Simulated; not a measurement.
**AlP(110)/C(110) interface (114 atoms): cheaper and dearer calculations compared**

Aim: see how far forces and energy of AlP(110)/C(110) interface (114 atoms) move when the settings change, and what each change costs. A setting counts as converged where the r.m.s. difference of forces stays under 1 % of the r.m.s. force.

Calculated with an electronic-structure code; Kohn-Sham DFT, PBE, PAW (set soft_2), plane waves.

## Step 1: The starting structure

The cell holds 114 atoms: 12 Al, 12 P and 90 C. Its edges and angles: a = 10.813 Å, b = 7.646 Å, c = 22.677 Å, α = 90.0°, β = 90.0°, γ = 90.0°. It derives from AlP and C. Zinc-blende AlP(110), 3 repeat layers, 4 surface cells, strained -1.03 and -1.03 %; diamond-structure C(110), 5 layers, 9 cells, +1.05 and +1.05 %; outer planes 1.78 Å apart, 12 Å of vacuum above; not relaxed, displaced by a Gaussian of 0.02 Å. Regions: AlP, 24 atoms (12 Al and 12 P); C, 90 atoms (90 C). Vacuum lies along c.

What the set-up can't give: The host structure and its lattice constant were typed by rule, without a check against the phase diagram. Beside vacuum, support functions can miss their usual error bounds without a warning. The main run has no spin polarisation, so any moments at edges, vacancies or dangling bonds can't form in it.

## Step 2: Plane-wave single point

This run is the reference for what follows, at a cutoff of 420 eV.

The input, input.yaml:

```yaml
crystal:
  lattice:
    - [10.8135, 0.0, 0.0]
    - [0.0, 7.6463, 0.0]
    - [0.0, 0.0, 22.67673]
  atoms:
    - { symbol: Al, position: [0.99981, 0.49439, 0.26522] }
    - { symbol: P, position: [0.37562, 0.75125, 0.26562] }
    - { symbol: Al, position: [0.25173, 0.74764, 0.35092] }
    - { symbol: P, position: [0.12827, 0.5043, 0.35055] }
    - { symbol: Al, position: [0.00022, 0.49911, 0.43513] }
    - { symbol: P, position: [0.3739, 0.75005, 0.43369] }
    - { symbol: Al, position: [1.0e-05, 0.002, 0.26556] }
    - { symbol: P, position: [0.37615, 0.25046, 0.26451] }
    - { symbol: Al, position: [0.25293, 0.24696, 0.35036] }
    - { symbol: P, position: [0.12714, 0.99573, 0.35027] }
    - { symbol: Al, position: [0.00173, 0.99451, 0.43682] }
    - { symbol: P, position: [0.37758, 0.24877, 0.43663] }
    - { symbol: Al, position: [0.49829, 0.50341, 0.26536] }
    - { symbol: P, position: [0.87715, 0.75329, 0.26554] }
    - { symbol: Al, position: [0.75142, 0.75334, 0.35051] }
    - { symbol: P, position: [0.62346, 0.49777, 0.35127] }
    - { symbol: Al, position: [0.49881, 0.495, 0.43672] }
    - { symbol: P, position: [0.87757, 0.74538, 0.43599] }
    - { symbol: Al, position: [0.49861, 0.99849, 0.26341] }
    - { symbol: P, position: [0.87765, 0.24958, 0.26457] }
    - { symbol: Al, position: [0.75097, 0.24635, 0.35133] }
    - { symbol: P, position: [0.62785, 0.00311, 0.35105] }
    - { symbol: Al, position: [0.50457, 0.99751, 0.43483] }
    - { symbol: P, position: [0.87601, 0.25015, 0.43694] }
    - { symbol: C, position: [0.76477, 0.80235, 0.51533] }
    - { symbol: C, position: [0.79462, 0.41866, 0.51524] }
    - { symbol: C, position: [0.82135, 0.53503, 0.56946] }
    - { symbol: C, position: [0.73916, 0.6969, 0.5686] }
    - { symbol: C, position: [0.76336, 0.8035, 0.62457] }
    - { symbol: C, position: [0.79164, 0.4198, 0.62639] }
    - { symbol: C, position: [0.82307, 0.5245, 0.68052] }
    - { symbol: C, position: [0.73633, 0.69406, 0.67965] }
    - { symbol: C, position: [0.76472, 0.80426, 0.73589] }
    - { symbol: C, position: [0.79327, 0.41096, 0.73649] }
    - { symbol: C, position: [0.54445, 0.91573, 0.51335] }
    - { symbol: C, position: [0.56848, 0.52593, 0.51455] }
    - { symbol: C, position: [0.60013, 0.6374, 0.57003] }
    - { symbol: C, position: [0.51975, 0.80115, 0.56929] }
    - { symbol: C, position: [0.54421, 0.91055, 0.62612] }
    - { symbol: C, position: [0.57026, 0.52816, 0.62519] }
    - { symbol: C, position: [0.59777, 0.63607, 0.67872] }
    - { symbol: C, position: [0.51654, 0.7977, 0.68086] }
    - { symbol: C, position: [0.54276, 0.91409, 0.7348] }
    - { symbol: C, position: [0.57269, 0.52495, 0.73487] }
    - { symbol: C, position: [0.65293, 0.36048, 0.51589] }
    - { symbol: C, position: [0.68275, 0.97294, 0.51545] }
    - { symbol: C, position: [0.71018, 0.08255, 0.56969] }
    - { symbol: C, position: [0.62971, 0.24709, 0.57087] }
    - { symbol: C, position: [0.65569, 0.36068, 0.62534] }
    - { symbol: C, position: [0.68233, 0.97072, 0.62489] }
    - { symbol: C, position: [0.7066, 0.08059, 0.68015] }
    - { symbol: C, position: [0.62605, 0.24766, 0.68082] }
    - { symbol: C, position: [0.65632, 0.36469, 0.73528] }
    - { symbol: C, position: [0.68155, 0.97286, 0.73515] }
    - { symbol: C, position: [0.32213, 0.02186, 0.51322] }
    - { symbol: C, position: [0.35163, 0.63982, 0.51577] }
    - { symbol: C, position: [0.37718, 0.74684, 0.57045] }
    - { symbol: C, position: [0.29334, 0.91231, 0.57076] }
    - { symbol: C, position: [0.32528, 0.02623, 0.62525] }
    - { symbol: C, position: [0.3513, 0.63514, 0.62427] }
    - { symbol: C, position: [0.37542, 0.74758, 0.68066] }
    - { symbol: C, position: [0.29434, 0.9166, 0.68059] }
    - { symbol: C, position: [0.32091, 0.02015, 0.73489] }
    - { symbol: C, position: [0.35053, 0.63409, 0.7344] }
    - { symbol: C, position: [0.43384, 0.47576, 0.51469] }
    - { symbol: C, position: [0.45851, 0.07636, 0.51575] }
    - { symbol: C, position: [0.48951, 0.19141, 0.56994] }
    - { symbol: C, position: [0.40806, 0.3571, 0.57032] }
    - { symbol: C, position: [0.43388, 0.47255, 0.62474] }
    - { symbol: C, position: [0.46095, 0.08197, 0.62491] }
    - { symbol: C, position: [0.48794, 0.18911, 0.67983] }
    - { symbol: C, position: [0.40557, 0.3575, 0.68001] }
    - { symbol: C, position: [0.43515, 0.46992, 0.73757] }
    - { symbol: C, position: [0.45771, 0.07873, 0.73591] }
    - { symbol: C, position: [0.10202, 0.13934, 0.51452] }
    - { symbol: C, position: [0.13017, 0.7464, 0.51514] }
    - { symbol: C, position: [0.15125, 0.8602, 0.5705] }
    - { symbol: C, position: [0.06993, 0.02547, 0.57075] }
    [... 30 atom lines left out ...]
    - { symbol: C, position: [0.87852, 0.24464, 0.62494] }
    - { symbol: C, position: [0.90098, 0.86048, 0.6248] }
    - { symbol: C, position: [0.93351, 0.97097, 0.68029] }
    - { symbol: C, position: [0.85014, 0.13497, 0.6804] }
    - { symbol: C, position: [0.87846, 0.24491, 0.73494] }
    - { symbol: C, position: [0.90208, 0.85663, 0.73598] }
kpoints:
  mp_grid: { grid: [1, 2, 1] }
hamiltonian:
  xc: pbe
scf:
  occupations: { method: fermi_dirac, width: 0.05 }
output:
  forces: true
  populations: true
  dos:
    method: { smearing: { sigma: 0.1 } }
    de: 0.1
    projected:
      site_lists:
        Al: [Al]
        C: [C]
        P: [P]
        AlP: [0, 1, 2, 3, 4, 5, 6, 7, 8, 9, 10, 11, 12, 13, 14, 15, 16, 17, 18, 19, 20, 21, 22, 23]
  eigenvalues: true
  write_density: true
  write_potential: true
  volumetric_format: npy
```

The run is started by

```
$ dft run input.yaml --threads 4 --pin off --max-ram 8192MiB --backend cpu --events-out ev --progress --plain --runs-dir out
```

Numbers of over 12 decimals in the logs are rounded to 6 here.

The program printed:

```text
Engine: dft, aarch64-unknown-linux-gnu
Pseudopotentials: kind: paw
Pseudopotential: Al, paw, valence charge 3, recommended cutoff 420 eV (normal), Al.paw
Pseudopotential: P, paw, valence charge 5, recommended cutoff 420 eV (normal), P.paw
Pseudopotential: C, paw, valence charge 4, recommended cutoff 420 eV (normal), C.paw
[... 5 lines on functional and potentials left out ...]
Crystal: 114 atoms, lattice volume = 1874.986 Å³
Basis set: ecut = 420 eV, 36583 PW (Γ), exchange–correlation on 150×108×320 points (8 copies of the dense FFT grid, shifted against one another)
Bands: 342, of which v1, the nominal top of the filled ones, is band 228 counted from 1 (227 counted from 0)
Symmetry: 1 space group operations
Space group: P1 (ITA 1), of the structure as read, at distance tolerance 1.2e-4 Å
k-points: 2
[... 7 lines on functional and potentials left out ...]
Initial density: superposition of atomic densities (neutral atoms: chi_scale 0, normalization atom), corrected by the library's trained network
Initial wavefunctions: pseudopotential atomic-orbital guess
Functional: x = pbe(κ = 0.804, μ = 0.219515), c = pbe(β = 0.066725)
SCF iter   1: F=—  HF=-38034.676229 eV  |F-HF|=—  |Δ(HF+E_count)|=         —  Δρ=1.83e-2  dr2=7.60e1  ethr=1.77e-3  ⟨swp⟩=8.0  Hψ=3851  notcnv=0  defer=178
preconditioner: auto → LDOS  [metal: Δε(μ)=0.107 eV  Ē_g=12.932 eV  σ=0.050 eV  W_gap=0.43  n_scr=320 (ndim 8)  ℏωp=18.3 eV  f_vac=0.390  D(μ)=23.44/eV (n_scr^D=112)  β→1.0]
SCF iter   2: F=—  HF=-38033.059346 eV  |F-HF|=—  |Δ(HF+E_count)|=    1.62e0  Δρ=1.12e-2  dr2=1.88e1  ethr=1.77e-3  ⟨swp⟩=3.0  Hψ=1139  notcnv=0  defer=184
SCF iter   3: F=—  HF=-38032.609873 eV  |F-HF|=—  |Δ(HF+E_count)|=   4.49e-1  Δρ=3.31e-3  dr2=1.16e0  ethr=1.77e-3  ⟨swp⟩=2.0  Hψ=520  notcnv=0  defer=184
SCF iter   4: F=—  HF=-38032.584362 eV  |F-HF|=—  |Δ(HF+E_count)|=   2.55e-2  Δρ=1.26e-3  dr2=9.32e-2  ethr=2.55e-4  ⟨swp⟩=2.0  Hψ=665  notcnv=0  defer=185
SCF iter   5: F=—  HF=-38032.577310 eV  |F-HF|=—  |Δ(HF+E_count)|=   7.05e-3  Δρ=4.79e-4  dr2=1.18e-2  ethr=2.04e-5  ⟨swp⟩=2.0  Hψ=1088  notcnv=0  defer=185
SCF iter   6: F=—  HF=-38032.577577 eV  |F-HF|=—  |Δ(HF+E_count)|=   2.67e-4  Δρ=2.24e-4  dr2=2.95e-3  ethr=2.60e-6  ⟨swp⟩=2.0  Hψ=708  notcnv=0  defer=185
SCF iter   7: F=—  HF=-38032.577449 eV  |F-HF|=—  |Δ(HF+E_count)|=   1.27e-4  Δρ=7.49e-5  dr2=2.25e-4  ethr=6.46e-7  ⟨swp⟩=2.0  Hψ=674  notcnv=0  defer=185
SCF iter   8: F=—  HF=-38032.577463 eV  |F-HF|=—  |Δ(HF+E_count)|=   1.34e-5  Δρ=3.38e-5  dr2=3.52e-5  ethr=4.92e-8  ⟨swp⟩=3.0  Hψ=954  notcnv=0  defer=185
SCF iter   9: F=—  HF=-38032.577148 eV  |F-HF|=—  |Δ(HF+E_count)|=   3.15e-4  Δρ=1.48e-5  dr2=6.83e-6  ethr=7.72e-9  ⟨swp⟩=2.5  Hψ=808  notcnv=0  defer=185
SCF iter  10: F=—  HF=-38032.577150 eV  |F-HF|=—  |Δ(HF+E_count)|=   2.04e-6  Δρ=6.62e-6  dr2=1.40e-6  ethr=1.50e-9  ⟨swp⟩=2.5  Hψ=901  notcnv=0  defer=185
SCF iter  11: F=—  HF=-38032.577151 eV  |F-HF|=—  |Δ(HF+E_count)|=   6.07e-7  Δρ=3.38e-6  dr2=3.58e-7  ethr=3.06e-10  ⟨swp⟩=2.0  Hψ=822  notcnv=0  defer=185
SCF iter  12: F=—  HF=-38032.577151 eV  |F-HF|=—  |Δ(HF+E_count)|=   1.68e-7  Δρ=1.62e-6  dr2=1.03e-7  ethr=2.19e-11  ⟨swp⟩=38.0  Hψ=8877  notcnv=0
SCF iter  13: F=-38032.577151 eV  HF=-38032.577151 eV  |F-HF|=2.28e-9  |Δ(HF+E_count)|=   1.48e-8  Δρ=7.42e-7  dr2=1.51e-8  ethr=2.19e-11  ⟨swp⟩=11.0  Hψ=4637  notcnv=0
SCF 1 converged in 13 iterations: F = -38032.577151 eV  dr2 = 1.51e-8
  greatest PAW one-centre occupation: 0.795 electrons in one spin orbital (limit 2), on the P atom at site 11 (counted from 0), in its partial waves of l = 0
WARN: The output density's exchange-correlation potential varies sharply where the density is thin. Do not read a vacuum level from v_tot or v_xc, or from such a field of the output density. On a cell that repeats whose density bears no net charge and no dipole along the vacuum's axis use v_es (v_loc + v_h of the components); [...]
SCF converged after 13 iterations
Free energy (F): -38032.577151 eV
Harris-Foulkes:  -38032.577151 eV  (|F-HF|=2.28e-9)
Internal energy: -38032.323611 eV  (E = F + TS)
E sigma→0 (E₀):  -38032.450381 eV
Entropy (-TS):   -0.253540 eV (-2.224 meV/atom)
Fermi energy:    2.822534 eV
--- Per-component energies (eV) ---
  E_band       = -2324.130312
  E_kinetic    = 9203.285970
  E_local      = -273343.911474  (includes V_loc(G=0)·N_el)
  E_nonlocal   = 2926.706637
  E_hartree    = 133008.151317
  E_xc         = -5522.272753
  E_vxc        = -6415.676849  (∫ρ·V_xc dr)
  E_paw        = -21352.571571  (= ΣΔE_a)
  E_vpaw       = -710.826340  (= ΣTr[D̂ρ^β])
  E_aug_tail   = 0.000747  (compensation charges beyond the density's cutoff)
  E_ewald      = 117048.287516
  E_smearing   = -0.253540  (= −TS)
  E_closure    = -0.000000  (closes the sum)
  Σ components = -38032.577151   (vs F -38032.577151, Δ=0.00e0)
--- Forces (eV/Å), atoms counted from 1 ---
  atom   1  Al    -0.92015294     0.54031145     1.39718301
  atom   2  P      0.17668479    -0.04006970    -1.23802836
  atom   3  Al     0.02926065     0.27315712    -0.10145879
  atom   4  P      0.11249689    -0.63415933    -0.36308991
  atom   5  Al     0.85804497    -0.57231047     1.26529163
  atom   6  P      0.14829139    -0.15665473     1.55708385
  atom   7  Al    -0.76191813    -0.05211087     1.34390901
  atom   8  P      0.32558748     0.00677578    -1.07084861
  atom   9  Al     0.05369126     0.17794658    -0.12853617
  atom  10  P      0.33548104     0.12046809    -0.35534295
  atom  11  Al     1.46733437     1.08194338     0.70829555
  atom  12  P     -1.22578536     0.27746782     0.04419775
  atom  13  Al    -0.80292399    -0.14352626     1.38210256
  atom  14  P      0.32640848    -0.40013671    -0.99647171
[...]
atom 113  C      1.07606487     4.58846895    -0.85572294
  atom 114  C     -0.85537360    -4.30098927    -1.67428900
  max |Σ_I F_I| component: 5.39e-5 eV/Å
--- Band table (eV) ---
  k-point 0: bands = ["-18.2857", "-17.3215", "-17.2780", "-16.3956", [... 326 levels ...], "10.3381", "10.3564", "10.3902", "10.4043", "10.4549", "10.4896", "10.5095", "10.5600", "10.5889", "10.6233", "10.6628", "10.7009"]
  k-point 1: bands = ["-17.8246", "-17.7619", "-16.8643", "-16.8320", [... 326 levels ...], "10.1623", "10.1970", "10.2399", "10.2564", "10.3054", "10.3314", "10.3567", "10.3747", "10.4484", "10.4804", "10.4948", "10.5022"]
--- Löwdin populations: 114 sites ---
  site symbol       q [e]
     0     Al      2.4608
     1      P      5.4363
     2     Al      2.6188
[...]
113      C      4.0098
  spilling = 0.006873 (of n_electrons = 456.000000)
```

Wall time 78 s (4 threads of Arm Neoverse V2, shared host); peak memory 6.4 GiB.

The program notes that the exchange-correlation potential is rough where the density is thin.

The run gave:

- free energy: -38032.5772 eV
- free energy per atom: -333.6191 eV/atom
- SCF cycles: 13
- r.m.s. force component: 1.562 eV/Å
- longest force: 5.38 eV/Å
- Fermi energy: 2.823 eV
- levels partly filled by over 2 per cent: 12
- spilling of the projection: 0.006873

The r.m.s. force component of 1.6 eV/Å sets the scale for the differences below.

## Step 3: Support functions high

The cell is solved in localised support functions.

This step: Kohn-Sham DFT, PBE, PAW (set soft_2), localised support functions (high).

input.yaml, the sections that differ from step 2:

```yaml
scf:
  occupations: { method: fermi_dirac, width: 0.05 }
  eigensolver: { kind: { support_functions: { accuracy: high } } }
  mixing: { beta: 0.2 }
  max_iter: 150
output:
  forces: true
# crystal, kpoints, hamiltonian: as in step 2
```

The program printed:

```text
Warning: scf.eigensolver.kind.support_functions: disabling space-group detection — the functions' gradient is summed over unrotated k-points, so no spatial operation reduces the k-mesh or symmetrises the density; time reversal is kept, so that k and −k are solved as one point where they differ and the mesh holds both, and exact exchange and, on two spinor components, a DFT+U term hold to it where the run has them: [...]
settings of this run that can trade accuracy for cost: scf.eigensolver.kind.support_functions [...]
[...]
Crystal: 114 atoms, lattice volume = 1874.986 Å³
Basis set: ecut = 420 eV, 36583 PW (Γ), exchange–correlation on 180×120×360 points (8 copies of the dense FFT grid, shifted against one another)
Bands: 274, of which v1, the nominal top of the filled ones, is band 228 counted from 1 (227 counted from 0)
Symmetry: 1 space group operations
k-points: 2
[...]
SCF iter   1: F=—  HF=-38034.862008 eV  |F-HF|=—  |Δ(HF+E_count)|=         —  Δρ=7.24e-2  dr2=2.81e2  ethr=1.00e-1
[...]
SCF iter  23: F=—  HF=-38032.941954 eV  |F-HF|=—  |Δ(HF+E_count)|=   5.45e-5  Δρ=7.95e-7  dr2=1.71e-8  ethr=1.88e-11  κ⁻¹=7.7e-6(r=7)
SCF iter  24: F=-38032.942004 eV  HF=-38032.942004 eV  |F-HF|=1.27e-9  |Δ(HF+E_count)|=   5.02e-5  Δρ=5.90e-7  dr2=9.11e-9  ethr=3.76e-12
SCF 1 converged in 24 iterations: F = -38032.943723 eV  dr2 = 9.11e-9
[...]
SCF converged after 24 iterations
Stability not checked: this state was not tested for a lower state beside it, because the mixer in use, unlike msr1, does not test its closes by its own steps (another_mixer; see scf.mixing.algorithm and scf.lower_state_search)
Free energy (F): -38032.943723 eV
[...]
Internal energy: -38032.690182 eV  (E = F + TS)
E sigma→0 (E₀):  -38032.816953 eV
Entropy (-TS):   -0.253541 eV (-2.224 meV/atom)
Fermi energy:    2.822322 eV
[...]
Σ components = -38032.943723   (vs F -38032.943723, Δ=0.00e0)
--- Forces (eV/Å), atoms counted from 1 ---
  atom   1  Al    -0.92029612     0.54029309     1.39756775
  atom   2  P      0.17690084    -0.04010459    -1.23787143
  atom   3  Al     0.02928738     0.27313117    -0.10141326
  atom   4  P      0.11251787    -0.63413085    -0.36323779
[...]
atom 114  C     -0.85479681    -4.30004072    -1.67522857
  max |Σ_I F_I| component: 3.41e-4 eV/Å
--- Band table (eV) ---
[...]
guard bands above this table: 38 of the run's 274 bands (output.publish_guard_bands: true publishes all)
[...]
```

The job ended after 7.7 min (4 threads; peak memory 6.7 GiB; 31 min of CPU time).

The program notes that the band table was not solved further than the SCF left it and it switched symmetry off.

Keys that differ from the reference: support_functions.accuracy = "high", scf.max_iter = 150 and scf.mixing.beta = 0.2.

Forces differ from the reference by 0.51 meV/Å r.m.s., 0.033 % of their size, well within a tolerance of 1 %; the energy by -3.2 meV/atom. It took 7.7 min and 24 cycles; the reference's time can't be set against it, since the two runs asked for unlike analyses. The two runs also began from different starting densities, which bears on cycles and time.

## Step 4: Dispersion D4

Semilocal functionals miss long-range dispersion, so a term for it is added. Such a term doesn't depend on the density, so the levels stay.

This step: Kohn-Sham DFT, PBE+D4, PAW (set soft_2), plane waves.

input.yaml, the sections that differ from step 3:

```yaml
hamiltonian:
  xc: pbe
  dispersion: d4
scf:
  occupations: { method: fermi_dirac, width: 0.05 }
output:
  forces: true
  populations: true
  dos:
    method: { smearing: { sigma: 0.1 } }
    de: 0.1
    projected:
      site_lists:
        Al: [Al]
        C: [C]
        P: [P]
        AlP: [0, 1, 2, 3, 4, 5, 6, 7, 8, 9, 10, 11, 12, 13, 14, 15, 16, 17, 18, 19, 20, 21, 22, 23]
  eigenvalues: true
# crystal, kpoints: as in step 3
```

The program printed:

```text
[...]
Crystal: 114 atoms, lattice volume = 1874.986 Å³
Basis set: ecut = 420 eV, 36583 PW (Γ), exchange–correlation on 150×108×320 points (8 copies of the dense FFT grid, shifted against one another)
Bands: 342, of which v1, the nominal top of the filled ones, is band 228 counted from 1 (227 counted from 0)
Symmetry: 1 space group operations
[...]
k-points: 2
[...]
SCF iter   1: F=—  HF=-38057.937494 eV  |F-HF|=—  |Δ(HF+E_count)|=         —  Δρ=1.83e-2  dr2=7.60e1  ethr=1.77e-3  ⟨swp⟩=8.0  Hψ=3851  notcnv=0  defer=178
[...]
SCF iter  12: F=—  HF=-38055.838416 eV  |F-HF|=—  |Δ(HF+E_count)|=   1.68e-7  Δρ=1.62e-6  dr2=1.03e-7  ethr=2.19e-11  ⟨swp⟩=32.0  Hψ=6254  notcnv=0
SCF iter  13: F=-38055.838416 eV  HF=-38055.838416 eV  |F-HF|=2.66e-9  |Δ(HF+E_count)|=   1.48e-8  Δρ=7.42e-7  dr2=1.50e-8  ethr=2.19e-11  ⟨swp⟩=5.5  Hψ=1995  notcnv=0
SCF 1 converged in 13 iterations: F = -38055.838416 eV  dr2 = 1.50e-8
[...]
SCF converged after 13 iterations
Free energy (F): -38055.838416 eV
[...]
Internal energy: -38055.584876 eV  (E = F + TS)
E sigma→0 (E₀):  -38055.711646 eV
Entropy (-TS):   -0.253540 eV (-2.224 meV/atom)
Fermi energy:    2.822534 eV
[...]
Σ components = -38055.838416   (vs F -38055.838416, Δ=0.00e0)
--- Forces (eV/Å), atoms counted from 1 ---
  atom   1  Al    -0.90803000     0.53988765     1.48243064
  atom   2  P      0.16707582    -0.03978594    -1.11677058
  atom   3  Al     0.03236205     0.27323227    -0.03284283
  atom   4  P      0.10850571    -0.63384551    -0.29021426
[...]
atom 114  C     -0.85504380    -4.30019443    -1.75228270
  max |Σ_I F_I| component: 5.18e-5 eV/Å
--- Band table (eV) ---
[...]
--- Löwdin populations: 114 sites ---
  site symbol       q [e]
     0     Al      2.4608
     1      P      5.4363
     2     Al      2.6188
[...]
113      C      4.0098
  spilling = 0.006873 (of n_electrons = 456.000000)
```

Elapsed: 72 s, on 4 threads; peak memory 6.3 GiB; 4.7 min of CPU time.

Forces differ from the reference by 34 meV/Å r.m.s., 2.2 % of their size.

(Part 1 of 3 ends here.)

[Logs are printed without paths, hosts, clocks, repeated set-up lines and the standing remarks that a program may print on its own settings, such as how far it seeks lower states.]

[Hosts, paths, dates, database ids (printed as entryN), source tags and the programs' standing remarks are cut or masked in the printed files.]
